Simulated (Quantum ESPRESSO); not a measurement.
# Pt(100) under a row of overlayers, part 10 of 12

Which overlayers raise and which lower the work function of Pt(100), and does electronegativity predict it?

Quantum ESPRESSO 7.5; plane-wave DFT, PBE, GBRV ultrasoft pseudopotentials.

So far. Step 14 (Relaxing the ions, Au overlayer): The relaxation lowers the energy by 3 meV an atom. On the free atoms the largest force ends at 0.016 eV/Å. Step 15 (Self-consistent run, Au overlayer, with startingpot = …): From atomic densities this run did not converge under open boundaries; a start from the density of a periodic run is one way round.

**17. Ground state, Au overlayer**

The run with open boundaries is repeated, now from the density of the periodic run.

Input file Au.esm.in:

```
&control
  prefix = 'Au.esm'
  outdir = './out'
  pseudo_dir = './pseudo'
  calculation = 'scf'
  tprnfor = .true.
/
&system
  ibrav = 0
  nat = 6
  ntyp = 2
  ecutwfc = 40
  ecutrho = 200
  occupations = 'smearing'
  smearing = 'mv'
  degauss = 0.02
  assume_isolated = 'esm'
  esm_bc = 'bc1'
/
&electrons
  conv_thr = 1e-07
  mixing_beta = 0.4
  electron_maxstep = 120
  mixing_mode = 'local-TF'
  startingpot = 'file'
/
ATOMIC_SPECIES
  Pt  195.0840  pt_pbe_v1.4.uspp.F.UPF
  Au  196.9666  au_pbe_v1.uspp.F.UPF
CELL_PARAMETERS angstrom
  2.77185858225127 0.00000000000000 0.00000000000000
  0.00000000000000 2.77185858225127 0.00000000000000
  0.00000000000000 0.00000000000000 26.84000000000000
ATOMIC_POSITIONS crystal
  Pt  0.000000000000 0.000000000000 -0.197901246650
  Pt  0.500000000000 0.500000000000 -0.124875911350
  Pt  0.000000000000 0.000000000000 -0.051850576050
  Pt  0.500000000000 0.500000000000 0.023209124350
  Pt  0.000000000000 0.000000000000 0.097697068450
  Au  0.000000000000 0.000000000000 0.197901246650
K_POINTS automatic
  10 10 1 0 0 0
```

Command:

```sh
> cp -r out/Au.esm.pre.save out/Au.esm.save
> OMP_NUM_THREADS=1 mpirun -n 4 pw.x -nk 4 -in Au.esm.in > Au.esm.out
```

Output:

```text
[banner, memory and clock lines left out]
Program PWSCF v.7.5 starts
[citation notice left out]

[...]
Message from routine setup:
[...]
bravais-lattice index     =            0
     lattice parameter (alat)  =       5.2381  a.u.
     unit-cell volume          =    1391.6219 (a.u.)^3
     number of atoms/cell      =            6
     number of atomic types    =            2
     number of electrons       =        91.00
     number of Kohn-Sham states=           55
     kinetic-energy cutoff     =      40.0000  Ry
     charge density cutoff     =     200.0000  Ry
     scf convergence threshold =      1.0E-07
     mixing beta               =       0.4000
     number of iterations used =            8  local-TF  mixing
     Exchange-correlation= SLA  PW   PBE  PBE
                           (   1   4   3   4   0   0   0)

     Effective Screening Medium Method
     Boundary Conditions: Vacuum-Slab-Vacuum
     total charge in unit cell        =   0.0000
     grid points for fit at edges     =        4

[...]
PseudoPot. # 1 for Pt read from file:
     ./pseudo/pt_pbe_v1.4.uspp.F.UPF
     Pseudo is Ultrasoft + core correction, Zval = 16.0
     Generated by new atomic code, or converted to UPF format
     Using radial grid of  985 points,  6 beta functions with:
                l(1) =   0
                l(2) =   0
                l(3) =   1
                l(4) =   1
                l(5) =   2
                l(6) =   2
     Q(r) pseudized with  8 coefficients,  rinner =    1.300   1.300   1.300
                                                       1.300   1.300

     PseudoPot. # 2 for Au read from file:
     ./pseudo/au_pbe_v1.uspp.F.UPF
     Pseudo is Ultrasoft + core correction, Zval = 11.0
     Generated by new atomic code, or converted to UPF format
     Using radial grid of  985 points,  7 beta functions with:
                l(1) =   0
                l(2) =   0
                l(3) =   1
                l(4) =   1
                l(5) =   2
                l(6) =   2
                l(7) =   3
     Q(r) pseudized with  6 coefficients,  rinner =    1.900   1.900   1.900
                                                       1.900   1.900   1.900
                                                       1.900

     atomic species   valence    mass     pseudopotential
     Pt               16.00   195.08400     Pt( 1.00)
     Au               11.00   196.96660     Au( 1.00)

      8 Sym. Ops. (no inversion) found

[...]
number of k points=    21  Marzari-Vanderbilt smearing, width (Ry)=  0.0200
[...]
Dense  grid:    66601 G-vectors     FFT dimensions: (  24,  24, 240)

     Smooth grid:    47617 G-vectors     FFT dimensions: (  24,  24, 216)

     Check: negative core charge=   -0.000003

     The initial density is read from file :
     ./out/Au.esm.save/charge-density

     negative rho (up, down):  8.988E-01 0.000E+00
     Starting wfcs are   69 randomized atomic wfcs

     per-process dynamical memory:    82.7 Mb

     Self-consistent Calculation

     iteration #  1     ecut=    40.00 Ry     beta= 0.40
     Davidson diagonalization with overlap
     c_bands:  4 eigenvalues not converged
     c_bands:  5 eigenvalues not converged
     c_bands:  4 eigenvalues not converged
     c_bands:  4 eigenvalues not converged
     c_bands:  4 eigenvalues not converged
     c_bands:  3 eigenvalues not converged
     ethr =  1.00E-05,  avg # of iterations = 31.4

     negative rho (up, down):  8.984E-01 0.000E+00

     total energy              =   -1168.31468993 Ry
     estimated scf accuracy    <       1.14742735 Ry

     iteration #  2     ecut=    40.00 Ry     beta= 0.40
[...]
negative rho (up, down):  8.985E-01 0.000E+00

[...]
total energy              =   -1168.32499848 Ry
     estimated scf accuracy    <       0.23182349 Ry

     iteration #  3     ecut=    40.00 Ry     beta= 0.40
[...]
negative rho (up, down):  8.989E-01 0.000E+00

[...]
total energy              =   -1168.32678544 Ry
     estimated scf accuracy    <       0.02582052 Ry

     iteration #  4     ecut=    40.00 Ry     beta= 0.40
[...]
negative rho (up, down):  8.990E-01 0.000E+00

[...]
total energy              =   -1168.32733575 Ry
     estimated scf accuracy    <       0.00179527 Ry

     iteration #  5     ecut=    40.00 Ry     beta= 0.40
[...]
c_bands:  2 eigenvalues not converged
     c_bands:  2 eigenvalues not converged
     c_bands:  1 eigenvalues not converged
[...]
negative rho (up, down):  8.991E-01 0.000E+00

[...]
total energy              =   -1168.32753675 Ry
     estimated scf accuracy    <       0.00097282 Ry

     iteration #  6     ecut=    40.00 Ry     beta= 0.40
[...]
c_bands:  1 eigenvalues not converged
     c_bands:  1 eigenvalues not converged
[...]
negative rho (up, down):  8.990E-01 0.000E+00

[...]
total energy              =   -1168.32770965 Ry
     estimated scf accuracy    <       0.00215007 Ry

[...]
iteration # 18     ecut=    40.00 Ry     beta= 0.40
[...]
negative rho (up, down):  8.988E-01 0.000E+00

[...]
total energy              =   -1168.32796304 Ry
     estimated scf accuracy    <       0.00001781 Ry

     iteration # 19     ecut=    40.00 Ry     beta= 0.40
[...]
negative rho (up, down):  8.988E-01 0.000E+00

[...]
total energy              =   -1168.32796594 Ry
     estimated scf accuracy    <       0.00000049 Ry

     iteration # 20     ecut=    40.00 Ry     beta= 0.40
[...]
negative rho (up, down):  8.988E-01 0.000E+00

[...]
total energy              =   -1168.32796427 Ry
     estimated scf accuracy    <       0.00000018 Ry

     iteration # 21     ecut=    40.00 Ry     beta= 0.40
[...]
negative rho (up, down):  8.988E-01 0.000E+00

[...]
End of self-consistent calculation

          k = 0.0000 0.0000 0.0000 (  6007 PWs)   bands (ev):

   -58.2794 -58.1054 -58.0351 -58.0351 -57.9643 -57.9546 -57.9546 -57.8914
   -57.8914 -57.5159 -57.4388 -57.4388 -57.3516 -57.3516 -57.2696 -14.9575
   -13.7339 -12.4220 -11.9837 -11.6459 -11.6304 -11.2787 -11.0312 -10.5365
   -10.2532  -9.7572  -9.5454  -9.1938  -8.7361  -8.7361  -7.9938  -7.9938
    -7.8164  -7.5701  -7.4928  -7.4928  -7.0654  -6.7879  -6.7879  -6.7109
    -6.6668  -6.4739  -6.2809  -5.7962  -5.7057  -5.7057  -5.3181  -5.2025
    -5.0286  -5.0286  -4.9512  -3.7382  -1.0493  -0.3006   0.4256

          k = 0.0000 0.1000 0.0000 (  5981 PWs)   bands (ev):

   -58.2729 -58.1212 -58.0419 -58.0304 -57.9987 -57.9532 -57.9476 -57.9145
   -57.8910 -57.5142 -57.4617 -57.4372 -57.3749 -57.3500 -57.2676 -14.7006
   -13.5088 -12.2254 -11.7847 -11.4685 -11.4390 -11.0752 -10.8666 -10.3812
   -10.1328  -9.7332  -9.4746  -9.0654  -8.8060  -8.6761  -8.3674  -8.0942
    -8.0296  -7.7523  -7.5227  -7.3785  -7.1000  -7.0445  -7.0056  -6.8108
    -6.7705  -6.3047  -6.2411  -6.1835  -6.0126  -5.5238  -5.4807  -5.3485
    -5.3143  -4.9838  -4.1424  -2.6759  -0.8432  -0.1085   0.6471

[...]
the Fermi energy is    -5.2969 ev

!    total energy              =   -1168.32794654 Ry
     estimated scf accuracy    <       0.00000007 Ry
     smearing contrib. (-TS)   =       0.00037913 Ry
     internal energy E=F+TS    =   -1168.32832567 Ry

     The total energy is F=E-TS. E is the sum of the following terms:
     one-electron contribution =   28229.15433060 Ry
     hartree contribution      =  -14117.19063547 Ry
     xc contribution           =    -346.55779538 Ry
     ewald contribution        =  -14933.73422543 Ry

     convergence has been achieved in  21 iterations

     negative rho (up, down):  8.988E-01 0.000E+00

     Forces acting on atoms (cartesian axes, Ry/au):

     atom    1 type  1   force =     0.00000000    0.00000000   -0.00386927
     atom    2 type  1   force =     0.00000000    0.00000000   -0.00893244
     atom    3 type  1   force =     0.00000000    0.00000000    0.01295736
     atom    4 type  1   force =     0.00000000    0.00000000   -0.00072698
     atom    5 type  1   force =     0.00000000    0.00000000    0.00009849
     atom    6 type  2   force =     0.00000000    0.00000000   -0.00011045

     Total force =     0.016224     Total SCF correction =     0.002329
     SCF correction compared to forces is large: reduce conv_thr to get better values

[...]
```

The job ended after 2 min (4 MPI ranks of Arm Neoverse V2, shared host; peak memory 0.88 GiB; 7.9 min of CPU time).

Numbers from this step:

```
free energy                                                    : -15895.9115 eV
Fermi energy                                                   : -5.297 eV
vacuum line at the lower end of the cell, over the Fermi level : 5.665 eV
vacuum line at the upper end of the cell, over the Fermi level : 4.929 eV
```

The potential energy, planar mean oscillates, so the rows of the table below give means over windows of 2.02 Å about each position, cut where the curve ends. Its maxima inside the range that stand out by 2 % of the span (Å: eV): -4.4: -2.34, -2.4: -2.66, -0.3: -2.08, 1.7: -2.06, 4.0: 3.06, 5.3: -0.961. Its minima: -5.3: -20.8, -3.4: -21.4, -1.3: -21.3, 0.7: -21.2, 2.6: -20.9, 4.9: -1.63, 5.7: -1.68.

Electrostatic potential energy of an electron; zero at the Fermi level. Potential energy, planar mean against z; means over each step:

z (Å), potential energy, planar mean (eV) and a bar from the least value:
```
   -12.41        5.7 ##############################
   -10.39        5.7 ##############################
    -8.37        5.6 ##############################
    -6.35       -2.7 ################
    -4.33      -12.4 
    -2.31      -12.7 
    -0.29      -11.9 #
     1.73      -11.9 #
     3.75       -3.3 ###############
     5.77       -0.1 #####################
     7.79        4.8 #############################
     9.81        4.9 #############################
    11.83        4.9 #############################
```

The covered face stands at 4.93 eV against 5.70 eV when clean.

Inside the slab this potential holds the local part of the pseudopotentials, which can be repulsive at the nuclei; only its value in the vacuum has a meaning of its own.

**18. Projections on atomic orbitals, Au overlayer**

Input file Au.pdos.in:

```
&projwfc
  prefix = 'Au.esm'
  outdir = './out'
  filpdos = 'Au.pdos'
  Emin = -13.297
  Emax = -1.297
  DeltaE = 0.1
  ngauss = 0
  degauss = 0.01
/
```

Command:

```sh
> OMP_NUM_THREADS=1 mpirun -n 4 projwfc.x -in Au.pdos.in > Au.pdos.out
```

Output:

```text
[banner, memory and clock lines left out]
Program PROJWFC v.7.5 starts

          URL

     ./out/Au.esm.save/

     IMPORTANT: XC functional enforced from input :
     Exchange-correlation= PBE
                           (   1   4   3   4   0   0   0)
     Any further DFT definition will be discarded
     Please, verify this is what you really want

     Check: negative core charge=   -0.000003

     negative rho (up, down):  8.988E-01 0.000E+00

     Gaussian broadening (read from input): ngauss,degauss=   0    0.010000

     Calling projwave ....
     one sub-group per band group will be used

     linear algebra parallelized on   4 procs

  Problem Sizes
  natomwfc =           69
  nx       =           35
  nbnd     =           55
  nkstot   =           21
  npwx     =         1588
  nkb      =          115

     Atomic states used for projection
     (read from pseudopotential files):

     state #   1: atom   1 (Pt ), wfc  1 (l=1 m= 1)
     state #   2: atom   1 (Pt ), wfc  1 (l=1 m= 2)
     state #   3: atom   1 (Pt ), wfc  1 (l=1 m= 3)
     state #   4: atom   1 (Pt ), wfc  2 (l=2 m= 1)
     state #   5: atom   1 (Pt ), wfc  2 (l=2 m= 2)
     state #   6: atom   1 (Pt ), wfc  2 (l=2 m= 3)
     state #   7: atom   1 (Pt ), wfc  2 (l=2 m= 4)
     state #   8: atom   1 (Pt ), wfc  2 (l=2 m= 5)
     state #   9: atom   1 (Pt ), wfc  3 (l=0 m= 1)
     state #  10: atom   1 (Pt ), wfc  4 (l=1 m= 1)
     state #  11: atom   1 (Pt ), wfc  4 (l=1 m= 2)
     state #  12: atom   1 (Pt ), wfc  4 (l=1 m= 3)
     state #  13: atom   2 (Pt ), wfc  1 (l=1 m= 1)
     state #  14: atom   2 (Pt ), wfc  1 (l=1 m= 2)
     state #  15: atom   2 (Pt ), wfc  1 (l=1 m= 3)
     state #  16: atom   2 (Pt ), wfc  2 (l=2 m= 1)
     state #  17: atom   2 (Pt ), wfc  2 (l=2 m= 2)
     state #  18: atom   2 (Pt ), wfc  2 (l=2 m= 3)
     state #  19: atom   2 (Pt ), wfc  2 (l=2 m= 4)
     state #  20: atom   2 (Pt ), wfc  2 (l=2 m= 5)
     state #  21: atom   2 (Pt ), wfc  3 (l=0 m= 1)
     state #  22: atom   2 (Pt ), wfc  4 (l=1 m= 1)
     state #  23: atom   2 (Pt ), wfc  4 (l=1 m= 2)
     state #  24: atom   2 (Pt ), wfc  4 (l=1 m= 3)
     state #  25: atom   3 (Pt ), wfc  1 (l=1 m= 1)
     state #  26: atom   3 (Pt ), wfc  1 (l=1 m= 2)
     state #  27: atom   3 (Pt ), wfc  1 (l=1 m= 3)
     state #  28: atom   3 (Pt ), wfc  2 (l=2 m= 1)
     state #  29: atom   3 (Pt ), wfc  2 (l=2 m= 2)
     state #  30: atom   3 (Pt ), wfc  2 (l=2 m= 3)
     state #  31: atom   3 (Pt ), wfc  2 (l=2 m= 4)
     state #  32: atom   3 (Pt ), wfc  2 (l=2 m= 5)
     state #  33: atom   3 (Pt ), wfc  3 (l=0 m= 1)
     state #  34: atom   3 (Pt ), wfc  4 (l=1 m= 1)
     state #  35: atom   3 (Pt ), wfc  4 (l=1 m= 2)
     state #  36: atom   3 (Pt ), wfc  4 (l=1 m= 3)
     state #  37: atom   4 (Pt ), wfc  1 (l=1 m= 1)
     state #  38: atom   4 (Pt ), wfc  1 (l=1 m= 2)
     state #  39: atom   4 (Pt ), wfc  1 (l=1 m= 3)
     state #  40: atom   4 (Pt ), wfc  2 (l=2 m= 1)
     state #  41: atom   4 (Pt ), wfc  2 (l=2 m= 2)
     state #  42: atom   4 (Pt ), wfc  2 (l=2 m= 3)
     state #  43: atom   4 (Pt ), wfc  2 (l=2 m= 4)
     state #  44: atom   4 (Pt ), wfc  2 (l=2 m= 5)
     state #  45: atom   4 (Pt ), wfc  3 (l=0 m= 1)
     state #  46: atom   4 (Pt ), wfc  4 (l=1 m= 1)
     state #  47: atom   4 (Pt ), wfc  4 (l=1 m= 2)
     state #  48: atom   4 (Pt ), wfc  4 (l=1 m= 3)
     state #  49: atom   5 (Pt ), wfc  1 (l=1 m= 1)
     state #  50: atom   5 (Pt ), wfc  1 (l=1 m= 2)
     state #  51: atom   5 (Pt ), wfc  1 (l=1 m= 3)
     state #  52: atom   5 (Pt ), wfc  2 (l=2 m= 1)
     state #  53: atom   5 (Pt ), wfc  2 (l=2 m= 2)
     state #  54: atom   5 (Pt ), wfc  2 (l=2 m= 3)
     state #  55: atom   5 (Pt ), wfc  2 (l=2 m= 4)
     state #  56: atom   5 (Pt ), wfc  2 (l=2 m= 5)
     state #  57: atom   5 (Pt ), wfc  3 (l=0 m= 1)
     state #  58: atom   5 (Pt ), wfc  4 (l=1 m= 1)
     state #  59: atom   5 (Pt ), wfc  4 (l=1 m= 2)
     state #  60: atom   5 (Pt ), wfc  4 (l=1 m= 3)
     state #  61: atom   6 (Au ), wfc  1 (l=2 m= 1)
     state #  62: atom   6 (Au ), wfc  1 (l=2 m= 2)
     state #  63: atom   6 (Au ), wfc  1 (l=2 m= 3)
     state #  64: atom   6 (Au ), wfc  1 (l=2 m= 4)
     state #  65: atom   6 (Au ), wfc  1 (l=2 m= 5)
     state #  66: atom   6 (Au ), wfc  2 (l=0 m= 1)
     state #  67: atom   6 (Au ), wfc  3 (l=1 m= 1)
     state #  68: atom   6 (Au ), wfc  3 (l=1 m= 2)
     state #  69: atom   6 (Au ), wfc  3 (l=1 m= 3)

[... projections of each state ...]
Lowdin Charges:

     Atom #   1: total charge =  15.9699, s =  0.4475,
     Atom #   1: total charge =  15.9699, p =  6.7816, pz=  2.1809, px=  2.3003, py=  2.3003,
     Atom #   1: total charge =  15.9699, d =  8.7408, dz2=  1.8368, dxz=  1.7567, dyz=  1.7567, dx2-y2=  1.5822, dxy=  1.8083,
     Atom #   2: total charge =  16.0107, s =  0.3538,
     Atom #   2: total charge =  16.0107, p =  7.0262, pz=  2.3606, px=  2.3328, py=  2.3328,
     Atom #   2: total charge =  16.0107, d =  8.6307, dz2=  1.8310, dxz=  1.6453, dyz=  1.6453, dx2-y2=  1.6725, dxy=  1.8366,
     Atom #   3: total charge =  15.9824, s =  0.3497,
     Atom #   3: total charge =  15.9824, p =  6.9935, pz=  2.3357, px=  2.3289, py=  2.3289,
     Atom #   3: total charge =  15.9824, d =  8.6392, dz2=  1.8160, dxz=  1.6621, dyz=  1.6621, dx2-y2=  1.6856, dxy=  1.8134,
     Atom #   4: total charge =  15.9958, s =  0.3527,
     Atom #   4: total charge =  15.9958, p =  6.9997, pz=  2.3393, px=  2.3302, py=  2.3302,
     Atom #   4: total charge =  15.9958, d =  8.6434, dz2=  1.8132, dxz=  1.6725, dyz=  1.6725, dx2-y2=  1.6537, dxy=  1.8316,
     Atom #   5: total charge =  16.0257, s =  0.3976,
     Atom #   5: total charge =  16.0257, p =  6.9008, pz=  2.3040, px=  2.2984, py=  2.2984,
     Atom #   5: total charge =  16.0257, d =  8.7273, dz2=  1.7142, dxz=  1.7926, dyz=  1.7926, dx2-y2=  1.5791, dxy=  1.8489,
     Atom #   6: total charge =  10.9575, s =  0.5997,
     Atom #   6: total charge =  10.9575, p =  0.6998, pz=  0.1306, px=  0.2846, py=  0.2846,
     Atom #   6: total charge =  10.9575, d =  9.6580, dz2=  1.8867, dxz=  1.9641, dyz=  1.9641, dx2-y2=  1.8712, dxy=  1.9720,
     Spilling Parameter:   0.0006

Note: The following floating-point exceptions are signalling: IEEE_DIVIDE_BY_ZERO IEEE_UNDERFLOW_FLAG
Note: The following floating-point exceptions are signalling: IEEE_DIVIDE_BY_ZERO IEEE_UNDERFLOW_FLAG
Note: The following floating-point exceptions are signalling: IEEE_DIVIDE_BY_ZERO IEEE_UNDERFLOW_FLAG
Note: The following floating-point exceptions are signalling: IEEE_DIVIDE_BY_ZERO IEEE_UNDERFLOW_FLAG
```

It took 1.7 s on 4 MPI ranks; peak memory 0.13 GiB.

Projected DOS an atom over height of the atomic layer and energy from the Fermi level. Columns are the atomic layers from the bottom up.

Ten even steps from '_' (0.01 states/eV) to '@' (3.50 states/eV), each cell a mean:
```
__________..
____________
::::..::::..
====++====..
++==--==++..
**--::::++..
**--==--==..
**--==--++--
++::----==@@
**----====**
------====##
==**##**==@@
----======%%
--====--++##
::--::--==**
::==::==----
::++--==::..
..====--..__
__::::::____
__..::..____
____________
____________
```
Columns: height of the atomic layer (Å) from -5.31 to 5.31 (not evenly spaced); rows upwards: energy from the Fermi level (eV) from -8.00 to 1.50.

The atomic orbitals miss 0.1 % of the occupied states; for empty states the projections can miss much more.

(Continued in part 11 of 12.)

[Logs are printed without paths, hosts, clocks, repeated set-up lines and the standing remarks that a program may print on its own settings, such as how far it seeks lower states.]

[Hosts, paths, dates, database ids (printed as entryN), source tags and the programs' standing remarks are cut or masked in the printed files.]

[Maps of the electrostatic potential energy from the unnamed code leave out the sawtooth potential of an applied field or a dipole correction, so their vacuum need not be flat; planar profiles and work functions include it.]
